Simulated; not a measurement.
# I on Nb(110), ontop start, 2x2 cell: photoemission fingerprints, part 2 of 4

Wanted: core-level shifts and unfolded surface bands for I on Nb(110), ontop start, 2x2 cell. Spin–orbit coupling is left out of the bands throughout.

DFT, PBE, plane-wave PAW, default files, scalar-relativistic.

So far, work function, upper face (eV): step 2 (the clean face) 4.48.

### 3. Relaxing the atoms

System of this step: Nb16I. The cell holds 17 atoms: 1 I and 16 Nb. Cell: a = 6.620 Å, b = 5.733 Å, c = 24.772 Å, α = 90.0°, β = 90.0°, γ = 54.7°. It derives from Nb. How the cell was made: adsorbate; added: I; site: ontop; coverage 0.25 monolayer; cell: 2x2; on one face. Regions: ad, 1 atom (1 I); L1, 4 atoms (4 Nb); L2, 4 atoms (4 Nb); L3, 4 atoms (4 Nb); rest, 4 atoms (4 Nb). Vacuum lies along c.

The cut or typed positions aren't at rest, and spectra shift with geometry, so the relaxation comes first. 8 atoms are held to stand for the bulk. A dipole correction cancels the field between unlike faces.

Input file input.yaml:

```yaml
crystal:
  lattice:
    - [6.62, 0.0, 0.0]
    - [3.31, 4.6810468915, 0.0]
    - [0.0, 0.0, 24.7715703372]
  atoms:
    - { symbol: I, position: [0.001484028, 0.0, 0.697233567] }
    - { symbol: Nb, position: [0.0, 0.0, 0.586219208] }
    - { symbol: Nb, position: [0.5, 0.0, 0.586219208] }
    - { symbol: Nb, position: [0.0, 0.5, 0.586219208] }
    - { symbol: Nb, position: [0.5, 0.5, 0.586219208] }
    - { symbol: Nb, position: [0.75, 0.5, 0.49173495] }
    - { symbol: Nb, position: [0.25, 0.5, 0.49173495] }
    - { symbol: Nb, position: [0.75, 0.0, 0.49173495] }
    - { symbol: Nb, position: [0.25, 0.0, 0.49173495] }
    - { symbol: Nb, position: [0.0, 0.0, 0.397250691] }
    - { symbol: Nb, position: [0.5, 0.0, 0.397250691] }
    - { symbol: Nb, position: [0.0, 0.5, 0.397250691] }
    - { symbol: Nb, position: [0.5, 0.5, 0.397250691] }
    - { symbol: Nb, position: [0.75, 0.5, 0.302766433] }
    - { symbol: Nb, position: [0.25, 0.5, 0.302766433] }
    - { symbol: Nb, position: [0.75, 0.0, 0.302766433] }
    - { symbol: Nb, position: [0.25, 0.0, 0.302766433] }
kpoints:
  mp_grid: { grid: [6, 6, 1] }
scf:
  occupations: { method: fermi_dirac, width: 0.05 }
  n_extra_bands: 14
hamiltonian:
  xc: pbe
  pseudopotentials: { kind: paw }
output:
  forces: true
  write_potential: true
  volumetric_format: []
efield:
  axis: 3
  dipole_correction: true
relax:
  f_tol: 0.03
  max_steps: 45
  constraints: [{ sites: [9, 10, 11, 12, 13, 14, 15, 16] }]
```

The run is started by

```console
$ dft run input.yaml --threads 8 --pin off --max-ram 20480MiB --backend cpu --events-out ev --progress --plain --runs-dir out
```

Numbers of over 12 decimals in the logs are rounded to 6 here.

The program printed:

```text
[...]
Crystal: 17 atoms, lattice volume = 767.635 Å³
Basis set: ecut = 420 eV, 15055 PW (Γ), exchange–correlation on 90×80×360 points (8 copies of the dense FFT grid, shifted against one another)
Bands: 127, of which v1, the nominal top of the filled ones, is band 113 counted from 1 (112 counted from 0)
Symmetry: 2 space group operations
[...]
k-points: 13 of 36 (time reversal used)
[...]
SCF iter   1: F=—  HF=-80343.524963 eV  |F-HF|=—  |Δ(HF+E_count)|=         —  Δρ=1.26e-2  dr2=2.66e1  ethr=1.77e-3  p=-0.001 e·Å  D=-2.42e-4 V/Å  ΔV_dip=0.01 eV  dr2_dipole=3.80e0  V_vac-E_F(+/−)=4.79/4.79 eV  ⟨swp⟩=9.4  Hψ=7712  notcnv=0  defer=1
[...]
SCF iter   6: F=-80342.860057 eV  HF=-80342.860068 eV  |F-HF|=1.07e-5  |Δ(HF+E_count)|=   1.94e-7  Δρ=2.93e-5  dr2=1.67e-5  ethr=1.00e-8  p=-0.021 e·Å  D=-5.00e-3 V/Å  ΔV_dip=0.12 eV  dr2_dipole=2.46e-7  V_vac-E_F(+/−)=4.65/4.53 eV  ⟨swp⟩=12.7  Hψ=16796  notcnv=0
SCF 1 converged in 6 iterations: F = -80342.860057 eV  dr2 = 1.67e-5
[...]
relax step   1: F+E_penalty+E_count = -80342.86005708 eV  Δ(F+E_penalty+E_count) = +0.000e0 eV  max|allowed force component| = 8.446e-1 eV/Å  Δτ_max = 0.0000 Å  (6 SCF iters, dr2 threshold 2.25e-5 eV, accepted)
[...]
SCF iter   1: F=—  HF=-80343.027193 eV  |F-HF|=—  |Δ(HF+E_count)|=         —  Δρ=5.70e-3  dr2=7.16e-1  ethr=2.45e-4  p=-0.021 e·Å  D=-5.00e-3 V/Å  ΔV_dip=0.12 eV  dr2_dipole=8.66e-2  V_vac-E_F(+/−)=4.67/4.55 eV  ⟨swp⟩=2.7  Hψ=5610  notcnv=0  defer=13
[...]
eigensolver tolerance schedule calibrated: the retry pair's looser diagonalisation under-reported the residual by θ = 0.23 (0.21/decade); ethr = c·dr2/N_el runs at the constant in force after the calibration composes with the one it found (an armed cap, an earlier calibration), c = 2.3e-2
[...]
SCF iter   2: F=—  HF=-80342.988746 eV  |F-HF|=—  |Δ(HF+E_count)|=   3.84e-2  Δρ=2.21e-3  dr2=7.93e-2  ethr=7.39e-5  p=-0.027 e·Å  D=-6.25e-3 V/Å  ΔV_dip=0.15 eV  dr2_dipole=1.37e-3  V_vac-E_F(+/−)=4.69/4.53 eV  ⟨swp⟩=3.4  Hψ=3615  notcnv=0  defer=11
[...]
SCF iter   6: F=-80342.974992 eV  HF=-80342.975006 eV  |F-HF|=1.37e-5  |Δ(HF+E_count)|=   1.21e-5  Δρ=2.66e-5  dr2=1.87e-5  ethr=4.60e-9  p=-0.030 e·Å  D=-7.08e-3 V/Å  ΔV_dip=0.18 eV  dr2_dipole=2.73e-6  V_vac-E_F(+/−)=4.71/4.53 eV  ⟨swp⟩=12.0  Hψ=17143  notcnv=0
SCF 2 converged in 6 iterations: F = -80342.974992 eV  dr2 = 1.87e-5
relax step   2: F+E_penalty+E_count = -80342.97499181 eV  Δ(F+E_penalty+E_count) = -1.149e-1 eV  max|allowed force component| = 2.844e-1 eV/Å  Δτ_max = 0.1949 Å  (6 SCF iters, dr2 threshold 4.46e-5 eV, accepted)
SCF iter   1: F=—  HF=-80343.020819 eV  |F-HF|=—  |Δ(HF+E_count)|=         —  Δρ=4.43e-3  dr2=8.25e-1  ethr=1.26e-3  p=-0.030 e·Å  D=-7.08e-3 V/Å  ΔV_dip=0.18 eV  dr2_dipole=1.32e-1  V_vac-E_F(+/−)=4.71/4.53 eV  ⟨swp⟩=4.2  Hψ=3194  notcnv=0  defer=13
[...]
SCF iter   6: F=-80342.987335 eV  HF=-80342.987335 eV  |F-HF|=5.54e-8  |Δ(HF+E_count)|=   2.26e-6  Δρ=1.61e-5  dr2=4.26e-6  ethr=2.25e-9  p=-0.035 e·Å  D=-8.33e-3 V/Å  ΔV_dip=0.21 eV  dr2_dipole=1.30e-8  V_vac-E_F(+/−)=4.75/4.54 eV  ⟨swp⟩=12.1  Hψ=16399  notcnv=0
SCF 3 converged in 6 iterations: F = -80342.987335 eV  dr2 = 4.26e-6
relax step   3: F+E_penalty+E_count = -80342.98733543 eV  Δ(F+E_penalty+E_count) = -1.234e-2 eV  max|allowed force component| = 2.356e-1 eV/Å  Δτ_max = 0.0658 Å  (6 SCF iters, dr2 threshold 5.05e-6 eV, accepted)
[... from here on, the SCF cycles and remarks between the steps are left out ...]
relax step   4: F+E_penalty+E_count = -80342.99906782 eV  Δ(F+E_penalty+E_count) = -1.173e-2 eV  max|allowed force component| = 1.750e-1 eV/Å  Δτ_max = 0.0329 Å  (6 SCF iters, dr2 threshold 6.29e-6 eV, accepted)
relax step   5: F+E_penalty+E_count = -80343.00963600 eV  Δ(F+E_penalty+E_count) = -1.057e-2 eV  max|allowed force component| = 1.221e-1 eV/Å  Δτ_max = 0.1345 Å  (5 SCF iters, dr2 threshold 1.69e-5 eV, accepted)
relax step   6: F+E_penalty+E_count = -80343.03403530 eV  Δ(F+E_penalty+E_count) = -2.440e-2 eV  max|allowed force component| = 1.955e-1 eV/Å  Δτ_max = 0.1959 Å  (6 SCF iters, dr2 threshold 7.26e-6 eV, accepted)
relax step   7: F+E_penalty+E_count = -80343.08954819 eV  Δ(F+E_penalty+E_count) = -5.551e-2 eV  max|allowed force component| = 2.736e-1 eV/Å  Δτ_max = 0.1959 Å  (6 SCF iters, dr2 threshold 1.86e-5 eV, accepted)
relax step   8: F+E_penalty+E_count = -80343.19303807 eV  Δ(F+E_penalty+E_count) = -1.035e-1 eV  max|allowed force component| = 3.847e-1 eV/Å  Δτ_max = 0.1958 Å  (5 SCF iters, dr2 threshold 7.49e-5 eV, accepted)
relax step   9: F+E_penalty+E_count = -80343.34742352 eV  Δ(F+E_penalty+E_count) = -1.544e-1 eV  max|allowed force component| = 5.038e-1 eV/Å  Δτ_max = 0.1953 Å  (5 SCF iters, dr2 threshold 1.00e-4 eV, accepted)
relax step  10: F+E_penalty+E_count = -80343.53734445 eV  Δ(F+E_penalty+E_count) = -1.899e-1 eV  max|allowed force component| = 5.914e-1 eV/Å  Δτ_max = 0.1951 Å  (5 SCF iters, dr2 threshold 1.00e-4 eV, accepted)
relax step  11: F+E_penalty+E_count = -80343.73985871 eV  Δ(F+E_penalty+E_count) = -2.025e-1 eV  max|allowed force component| = 5.598e-1 eV/Å  Δτ_max = 0.1941 Å  (5 SCF iters, dr2 threshold 1.00e-4 eV, accepted)
relax step  12: F+E_penalty+E_count = -80343.86398670 eV  Δ(F+E_penalty+E_count) = -1.241e-1 eV  max|allowed force component| = 3.293e-1 eV/Å  Δτ_max = 0.1951 Å  (5 SCF iters, dr2 threshold 1.00e-4 eV, accepted)
relax step  13: F+E_penalty+E_count = -80343.91605259 eV  Δ(F+E_penalty+E_count) = -5.207e-2 eV  max|allowed force component| = 1.038e-1 eV/Å  Δτ_max = 0.2000 Å  (5 SCF iters, dr2 threshold 3.75e-5 eV, accepted)
relax step  14: F+E_penalty+E_count = -80343.92343079 eV  Δ(F+E_penalty+E_count) = -7.378e-3 eV  max|allowed force component| = 1.515e-2 eV/Å  Δτ_max = 0.0772 Å  (7 SCF iters, dr2 threshold 1.07e-6 eV, accepted)
[...]
SCF iter   3: F=-80343.923431 eV  HF=-80343.923431 eV  |F-HF|=2.05e-9  |Δ(HF+E_count)|=   3.51e-8  Δρ=8.87e-7  dr2=1.17e-8  ethr=4.44e-11  p=0.106 e·Å  D=2.50e-2 V/Å  ΔV_dip=-0.62 eV  dr2_dipole=2.24e-12  V_vac-E_F(+/−)=3.91/4.53 eV  ⟨swp⟩=9.2  Hψ=12960  notcnv=0
SCF 15 converged in 3 iterations: F = -80343.923431 eV  dr2 = 1.17e-8
relax step  15: F+E_penalty+E_count = -80343.92343092 eV  Δ(F+E_penalty+E_count) = -1.275e-7 eV  max|allowed force component| = 1.515e-2 eV/Å  Δτ_max = 0.0000 Å  (3 SCF iters, accepted)
NSCF: frozen V_eff on 13 k-points
[...]
SCF converged after 3 iterations
Free energy (F): -80343.923431 eV
[...]
Internal energy: -80343.756522 eV  (E = F + TS)
E sigma→0 (E₀):  -80343.839976 eV
Entropy (-TS):   -0.166909 eV (-9.818 meV/atom)
Fermi energy:    4.803073 eV
Dipole field:    D = 0.024996 V/Å  (p = 0.106039 e·Å, saw-weighted, corrected)
Work function:   Φ+ = 3.9082 eV   Φ− = 4.5273 eV
[...]
--- Forces (eV/Å), atoms counted from 1 ---
  atom   1  I     -0.00351868     0.00000000    -0.00829549
  atom   2  Nb     0.01117046    -0.00000000     0.00120934
  atom   3  Nb    -0.00735923     0.00000000    -0.01514968
  atom   4  Nb     0.01345988    -0.00755370     0.00609571
  atom   5  Nb     0.01345988     0.00755370     0.00609571
  atom   6  Nb     0.00513314     0.00368475     0.00395531
  atom   7  Nb     0.00513314    -0.00368475     0.00395531
  atom   8  Nb     0.01110208    -0.00000000    -0.00607080
  atom   9  Nb    -0.01025207     0.00000000    -0.00542287
  atom  10  Nb     0.08554311    -0.00000000    -0.47188794
  atom  11  Nb    -0.11116284     0.00000000    -0.47652620
  atom  12  Nb    -0.01201002    -0.00873002    -0.31558646
  atom  13  Nb    -0.01201002     0.00873002    -0.31558646
  atom  14  Nb     0.00222248    -0.00051989     0.37191064
  atom  15  Nb     0.00222248     0.00051989     0.37191064
  atom  16  Nb     0.00420544    -0.00000000     0.38398105
  atom  17  Nb     0.00263948    -0.00000000     0.46541949
  max |Σ_I F_I| component: 2.13e-5 eV/Å
--- Band table (eV; the first three rows and the last of 13) ---
  k-point 0: bands = [... 109 lower, 5.0097, 5.0170, 5.0930, 5.2228, 5.4259, 5.6005, 6.3126, 6.3264, ... 10 higher]
  k-point 1: bands = [... 109 lower, 5.0077, 5.0115, 5.0289, 5.1536, 5.2811, 5.2886, 5.7248, 5.7272, ... 10 higher]
  k-point 2: bands = [... 109 lower, 4.7341, 4.7682, 4.8905, 4.9141, 5.0012, 5.0392, 5.1650, 5.2465, ... 10 higher]
  k-point 12: bands = [... 109 lower, 4.2495, 4.2876, 4.2967, 4.4826, 4.5588, 4.6282, 4.7270, 4.7872, ... 10 higher]
--- Relaxed structure (15 steps of the walk, 15 accepted, 0 SCFs on fresh bases) ---
  F+E_penalty+E_count = -80343.92343092 eV   max|allowed force component| = 1.515e-2 eV/Å
  atoms:
    - { symbol: I, position: [0.247786, -3.8671713134469894e-17, 0.674642] }
    - { symbol: Nb, position: [-0.019300, 3.030297231871905e-18, 0.583951] }
    - { symbol: Nb, position: [0.514805, -2.3245351495718707e-18, 0.584013] }
    - { symbol: Nb, position: [-0.0068785, 0.508867, 0.582828] }
    - { symbol: Nb, position: [0.501989, 0.491133, 0.582828] }
    - { symbol: Nb, position: [0.748761, 0.499909, 0.492315] }
    - { symbol: Nb, position: [0.248670, 0.500091, 0.492315] }
    - { symbol: Nb, position: [0.748679, 2.074289981407648e-19, 0.488966] }
    - { symbol: Nb, position: [0.248911, 1.7094380913176366e-19, 0.493294] }
    - { symbol: Nb, position: [0.0, 0.0, 0.397250691] }
    - { symbol: Nb, position: [0.5, 0.0, 0.397250691] }
    - { symbol: Nb, position: [-5.551115123125783e-17, 0.500000, 0.397250691] }
    - { symbol: Nb, position: [0.500000, 0.500000, 0.397250691] }
    - { symbol: Nb, position: [0.75, 0.500000, 0.302766] }
    - { symbol: Nb, position: [0.250000, 0.500000, 0.302766] }
    - { symbol: Nb, position: [0.750000, 0.0, 0.302766] }
    - { symbol: Nb, position: [0.25, 0.0, 0.302766] }
```

Elapsed: 3.9 min, on 8 threads of Arm Neoverse V2, shared host; peak memory 3.8 GiB.

Step by step:

| step | energy less that of the first step (eV) | largest force component (eV/Å) |
| --- | --- | --- |
| 1 | 0.0000 | 0.8446 |
| 2 | -0.1149 | 0.2844 |
| 3 | -0.1273 | 0.2356 |
| 4 | -0.1390 | 0.1750 |
| 5 | -0.1496 | 0.1221 |
| 6 | -0.1740 | 0.1955 |
| 7 | -0.2295 | 0.2736 |
| 8 | -0.3330 | 0.3847 |
| 9 | -0.4874 | 0.5038 |
| 10 | -0.6773 | 0.5914 |
| 11 | -0.8798 | 0.5598 |
| 12 | -1.0039 | 0.3293 |
| 13 | -1.0560 | 0.1038 |
| 14 | -1.0634 | 0.0152 |
| 15 | -1.0634 | 0.0152 |

The run keeps the 2 symmetry operations that it works with, so distortions that break them were not tested.

The atoms that moved most (Å):

| atom | dx | dy | dz | length |
| --- | --- | --- | --- | --- |
| I1 | 1.631 | 0.000 | -0.560 | 1.724 |
| Nb2 | -0.128 | 0.000 | -0.056 | 0.140 |
| Nb3 | 0.098 | 0.000 | -0.055 | 0.112 |
| Nb4 | -0.016 | 0.042 | -0.084 | 0.095 |
| Nb5 | -0.016 | -0.042 | -0.084 | 0.095 |
| Nb8 | -0.009 | 0.000 | -0.069 | 0.069 |
| Nb9 | -0.007 | 0.000 | 0.039 | 0.039 |
| Nb7 | -0.009 | 0.000 | 0.014 | 0.017 |

Final coordinates:

```cif
data_structure
_symmetry_space_group_name_H-M 'P 1'
_symmetry_Int_Tables_number 1
_cell_length_a 6.6200
_cell_length_b 5.7331
_cell_length_c 24.7716
_cell_angle_alpha 90.000
_cell_angle_beta 90.000
_cell_angle_gamma 54.736
_cell_volume 767.63
loop_
_atom_site_label
_atom_site_type_symbol
_atom_site_fract_x
_atom_site_fract_y
_atom_site_fract_z
_atom_site_occupancy
I1 I 0.24779 0.00000 0.67464 1
Nb2 Nb 0.98070 0.00000 0.58395 1
Nb3 Nb 0.51481 0.00000 0.58401 1
Nb4 Nb 0.99312 0.50887 0.58283 1
Nb5 Nb 0.50199 0.49113 0.58283 1
Nb6 Nb 0.74876 0.49991 0.49232 1
Nb7 Nb 0.24867 0.50009 0.49232 1
Nb8 Nb 0.74868 0.00000 0.48897 1
Nb9 Nb 0.24891 0.00000 0.49329 1
Nb10 Nb 0.00000 0.00000 0.39725 1
Nb11 Nb 0.50000 0.00000 0.39725 1
Nb12 Nb 0.00000 0.50000 0.39725 1
Nb13 Nb 0.50000 0.50000 0.39725 1
Nb14 Nb 0.75000 0.50000 0.30277 1
Nb15 Nb 0.25000 0.50000 0.30277 1
Nb16 Nb 0.75000 0.00000 0.30277 1
Nb17 Nb 0.25000 0.00000 0.30277 1
```

Numbers from this step:

```yaml
free_energy: -80343.9234 eV
energy_at_zero_smearing: -80343.8400 eV
smearing_term_ts: 0.1669 eV
fermi_energy: 4.803 eV
symmetry_operations: 2
work_function_upper_face: 3.908 eV
work_function_lower_face: 4.527 eV
```

The relaxation ends 63 meV an atom lower, with a largest force component of 0.015 eV/Å on the free atoms. Between step 2 and this run (17 atoms) the value for the work function, upper face moves from 4.48 eV to 3.91 eV (-13 %).

### 4. Layer-resolved bands, DOS and potential

The main run: bands along the zone's path, each state's share in the top and middle regions, the DOS and the planar potential. The cell holds 4 small cells, so the bands are unfolded.

Input file input.yaml:

```yaml
crystal:
  lattice:
    - [6.62, 0.0, 0.0]
    - [3.31, 4.6810468915, 0.0]
    - [0.0, 0.0, 24.7715703372]
  atoms:
    - { symbol: I, position: [0.2477861672, 0.0, 0.6746417283] }
    - { symbol: Nb, position: [-0.0193001197, 0.0, 0.5839506637] }
    - { symbol: Nb, position: [0.5148050845, 0.0, 0.5840126259] }
    - { symbol: Nb, position: [-0.0068785045, 0.5088671318, 0.5828277999] }
    - { symbol: Nb, position: [0.5019886273, 0.4911328682, 0.5828277999] }
    - { symbol: Nb, position: [0.748761001, 0.499908705, 0.492315239] }
    - { symbol: Nb, position: [0.2486697059, 0.500091295, 0.492315239] }
    - { symbol: Nb, position: [0.748678874, 0.0, 0.4889660056] }
    - { symbol: Nb, position: [0.24891125, 0.0, 0.493293576] }
    - { symbol: Nb, position: [0.0, 0.0, 0.397250691] }
    - { symbol: Nb, position: [0.5, 0.0, 0.397250691] }
    - { symbol: Nb, position: [0.0, 0.5, 0.397250691] }
    - { symbol: Nb, position: [0.5, 0.5, 0.397250691] }
    - { symbol: Nb, position: [0.75, 0.5, 0.302766433] }
    - { symbol: Nb, position: [0.25, 0.5, 0.302766433] }
    - { symbol: Nb, position: [0.75, 0.0, 0.302766433] }
    - { symbol: Nb, position: [0.25, 0.0, 0.302766433] }
kpoints:
  mp_grid: { grid: [8, 8, 1] }
scf:
  occupations: { method: fermi_dirac, width: 0.05 }
  n_extra_bands: 21
hamiltonian:
  xc: pbe
  pseudopotentials: { kind: paw }
output:
  forces: true
  write_potential: true
  volumetric_format: []
  dos:
    projected:
      site_lists:
        adsorbate: [0]
        layer_1: [1, 2, 3, 4]
        layer_2: [5, 6, 7, 8]
        layer_3: [9, 10, 11, 12]
        other_layers: [13, 14, 15, 16]
    de: 0.05
    e_range: [-30, 12]
    method: { smearing: { sigma: 0.15, scheme: gaussian } }
  eigenstates:
    kpoints:
      - [0.0, 0.0, 0.0]
      - [-0.125, 0.0, 0.0]
      - [-0.25, 0.0, 0.0]
      - [-0.375, 0.0, 0.0]
      - [0.5, 0.0, 0.0]
      - [0.375, 0.0, 0.0]
      # [... 20 more points ...]
      - [-0.14285714, 0.14285714, 0.0]
      - [-0.07142857, 0.07142857, 0.0]
    e_range: [-8.0, 4.0]
    unfold:
      supercell_matrix: [[2, 0, 0], [0, 2, 0], [0, 0, 1]]
      layers:
        axis: 3
        edges: [0.141291, 0.358274, 0.443388, 0.53402, 0.629326, 0.836116]
efield:
  axis: 3
  dipole_correction: true
```

The program printed:

```text
[...]
Crystal: 17 atoms, lattice volume = 767.635 Å³
Basis set: ecut = 420 eV, 15055 PW (Γ), exchange–correlation on 90×80×360 points (8 copies of the dense FFT grid, shifted against one another)
Bands: 134, of which v1, the nominal top of the filled ones, is band 113 counted from 1 (112 counted from 0)
Symmetry: 2 space group operations
[...]
k-points: 21 of 64 (time reversal used)
[...]
SCF iter   1: F=—  HF=-80344.414142 eV  |F-HF|=—  |Δ(HF+E_count)|=         —  Δρ=1.09e-2  dr2=2.03e1  ethr=1.77e-3  p=0.081 e·Å  D=1.92e-2 V/Å  ΔV_dip=-0.47 eV  dr2_dipole=3.40e0  V_vac-E_F(+/−)=4.28/4.76 eV  ⟨swp⟩=9.3  Hψ=12982  notcnv=0  defer=22
[...]
SCF iter   8: F=-80343.884928 eV  HF=-80343.884928 eV  |F-HF|=4.31e-8  |Δ(HF+E_count)|=   1.75e-7  Δρ=1.75e-6  dr2=6.29e-8  ethr=4.44e-11  p=0.108 e·Å  D=2.54e-2 V/Å  ΔV_dip=-0.63 eV  dr2_dipole=1.88e-9  V_vac-E_F(+/−)=3.91/4.53 eV  ⟨swp⟩=29.4  Hψ=25610  notcnv=0
SCF 1 converged in 8 iterations: F = -80343.884928 eV  dr2 = 6.29e-8
[...]
efield: sawtooth ramp at fractional position 0.9387 (kept from the solve that this one continues, or follows in the run), width 0.1000; the density the first Hamiltonian is built on has a dipole p = 0.108 e·Å; the dipole correction subtracts the counter field D = 2.54e-2 V/Å, which shifts the + side's vacuum level by -0.63 eV against the − side's; the planar-averaged density in the ramp window peaks in size at 6.4e-6 e/Å³
[...]
SCF converged after 8 iterations
Free energy (F): -80343.884928 eV
[...]
Internal energy: -80343.707156 eV  (E = F + TS)
E sigma→0 (E₀):  -80343.796042 eV
Entropy (-TS):   -0.177772 eV (-10.457 meV/atom)
Fermi energy:    4.798418 eV
Dipole field:    D = 0.025324 V/Å  (p = 0.107431 e·Å, saw-weighted, corrected)
Work function:   Φ+ = 3.9055 eV   Φ− = 4.5328 eV
[...]
--- Forces (eV/Å), atoms counted from 1 ---
  atom   1  I     -0.00347266     0.00000000    -0.00780591
  atom   2  Nb    -0.00498866    -0.00000000    -0.02469535
  atom   3  Nb     0.00921962     0.00000000    -0.03986278
  atom   4  Nb     0.01363642     0.00853469     0.01549430
  atom   5  Nb     0.01363642    -0.00853469     0.01549430
  atom   6  Nb     0.00454589     0.00268815     0.01660471
  atom   7  Nb     0.00454589    -0.00268815     0.01660471
  atom   8  Nb     0.01119658    -0.00000000     0.01391365
  atom   9  Nb    -0.01138806     0.00000000     0.00599014
  atom  10  Nb     0.08058091    -0.00000000    -0.46524558
  atom  11  Nb    -0.10543286     0.00000000    -0.47080642
  atom  12  Nb    -0.01137760    -0.01993215    -0.32812117
  atom  13  Nb    -0.01137760     0.01993215    -0.32812117
  atom  14  Nb     0.00151493    -0.00019910     0.36547979
  atom  15  Nb     0.00151493     0.00019910     0.36547979
  atom  16  Nb     0.00441688    -0.00000000     0.39815162
  atom  17  Nb     0.00322839    -0.00000000     0.45160967
  max |Σ_I F_I| component: 1.64e-4 eV/Å
--- Band table (eV; the first three rows and the last of 21) ---
  k-point 0: bands = [... 109 lower, 5.0034, 5.0081, 5.0841, 5.2175, 5.4183, 5.5944, 6.3066, 6.3201, ... 17 higher]
  k-point 1: bands = [... 109 lower, 5.0082, 5.0203, 5.0697, 5.1098, 5.3371, 5.4227, 5.9286, 5.9575, ... 17 higher]
  k-point 2: bands = [... 109 lower, 4.8164, 4.8663, 4.8965, 4.9628, 5.1751, 5.2296, 5.2839, 5.4390, ... 17 higher]
  k-point 20: bands = [... 109 lower, 4.1943, 4.1961, 4.3451, 4.3496, 4.4887, 4.6276, 4.7317, 4.7399, ... 17 higher]
```

Elapsed: 2 min, on 8 threads; peak memory 5.7 GiB; 16 min of CPU time.

Reading the cycles: dr2 is the Hartree energy of the density residual (eV), the measure of convergence; HF is the Harris–Foulkes estimate of the energy, which meets the free energy F at convergence.

This step gave:

- free energy: -80343.8849 eV
- energy at zero smearing: -80343.7960 eV
- smearing term TS: 0.1778 eV
- Fermi energy: 4.798 eV
- share of occupied states in no projected shell: 0.0075 of the occupied states in the window
- DOS at the Fermi level: 21.62 states/eV/cell
- work function, upper face: 3.905 eV
- work function, lower face: 4.533 eV

A(k,E), total over k along the path and E. Zero: Fermi level.

Ten even steps from '0' (0.02 eV⁻¹) to '9' (5.91 eV⁻¹), each cell a mean:
```
320212456643431121345533311233
121232236532112123222422221321
121145556621013014456311354221
323246689531232324666323523434
234665579312223566557955332532
125875555422212686555674345521
236543343332224654334565356442
885444321211387544432257765668
321111100331122111110134577533
333310002453333321000245666443
443331013455443332001334421334
443232133147644323113221000144
222123431213422212332110000012
111212222111111121221211100111
111121111111111121111110011001
000122121000000012222100000000
000012110000000001221000000000
000000100000000000110000000000
000000000000000000000000000000
000000000000000000000000000000
000000000000000000000000000000
000000000000000000000000000000
```
Columns: k along the path (Å⁻¹) from 0 to 5.89 (not evenly spaced); rows upwards: E (eV) from -7.7 to 1.71.

[end of part 2 of 4]

[Logs are printed without paths, hosts, clocks, repeated set-up lines and the standing remarks that a program may print on its own settings, such as how far it seeks lower states.]

[Hosts, paths, dates, database ids (printed as entryN), source tags and the programs' standing remarks are cut or masked in the printed files.]

[Maps of the electrostatic potential energy from the program leave out the sawtooth potential of an applied field or a dipole correction, so their vacuum need not be flat; work functions include it.]
